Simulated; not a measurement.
Consider SnS (puckered layers in the stacking of the orthorhombic crystal).

The cell holds 8 atoms: 4 Sn and 4 S. Its edges and angles: a = 4.277 Å, b = 4.028 Å, c = 40.100 Å, α = 90.0°, β = 90.0°, γ = 90.0°. Regions: layer 1, 4 atoms (2 Sn and 2 S); layer 2, 4 atoms (2 Sn and 2 S). Vacuum lies along c.

```xyz
8
Lattice="4.2771 0.0000 0.0000 0.0000 4.0280 0.0000 0.0000 0.0000 40.1000" Properties=species:S:1:pos:R:3
Sn    0.4283    1.0070   15.8205
Sn    2.5872    3.0210   18.7301
S     2.2121    3.0210   16.1383
S     0.0779    1.0070   18.4046
Sn    3.8487    3.0210   24.2795
Sn    1.6898    1.0070   21.3699
S     2.0650    1.0070   23.9617
S     4.1992    3.0210   21.6954
```

The structure was relaxed with PBE-D3(BJ). The runs that relaxed it are not among those shown. PAW set soft_2, made with PBE.

Gaps computed with an electronic-structure code without a self-energy: PBE 1.06 eV and HSE06 1.44 eV.

Estimate the G0W0@PBE gap with 6×6×1 mesh, 1339 empty bands, screening to 90 eV, default PAW files.

About 1.57 eV: on its mesh the run moves the gap from 1.08 eV by +0.51 eV, and the mesh misses the edges by 0.03 eV. Among the scalar-relativistic levels given, HSE06 is nearest (−0.13 eV). Bands and cutoff are finite, so the gap is not at the basis limit. The miss can reach some tenths of an eV and take either sign; the mesh is an error of its own. The mesh in the plane is coarse for a sheet; gap and any exciton binding can still move on denser ones. The many-body steps are scalar-relativistic: spin-orbit coupling is not in them.

Run times and hardware (SnS, 8 atoms, cutoff 420 eV), all on 1 × NVIDIA H100 80GB HBM3 (shared by up to 6 runs) with 3 threads of AMD EPYC 7R13 (Zen 3), shared host:

| run | level | k-mesh | empty bands | screening cutoff | frequencies | wall time |
| --- | --- | --- | --- | --- | --- | --- |
| SCF and bands | PBE | 4×6×1 | – | – | – | 8.8 s |
| G0W0 | PBE | 6×6×1 | 1339 | 90 eV | contour deformation | 4.2 min |
| SCF and bands | HSE06 | 4×6×1 | – | – | – | 55 s |

[Paths, hosts, dates, memory and timing lines, banners, echoed tables and standing remarks are left out of the program output.]

[Logs are printed without paths, hosts, clocks, repeated set-up lines and the standing remarks that a program may print on its own settings, such as how far it seeks lower states.]

[Runs of the session that timed out or met a known fault of the program may be left out.]

[Cells called generated may have been cut or substituted from an entry of the Crystallography Open Database or the Materials Project.]

[Hosts, paths, dates, database ids (printed as entryN), source tags and the programs' standing remarks are cut or masked in the printed files.]
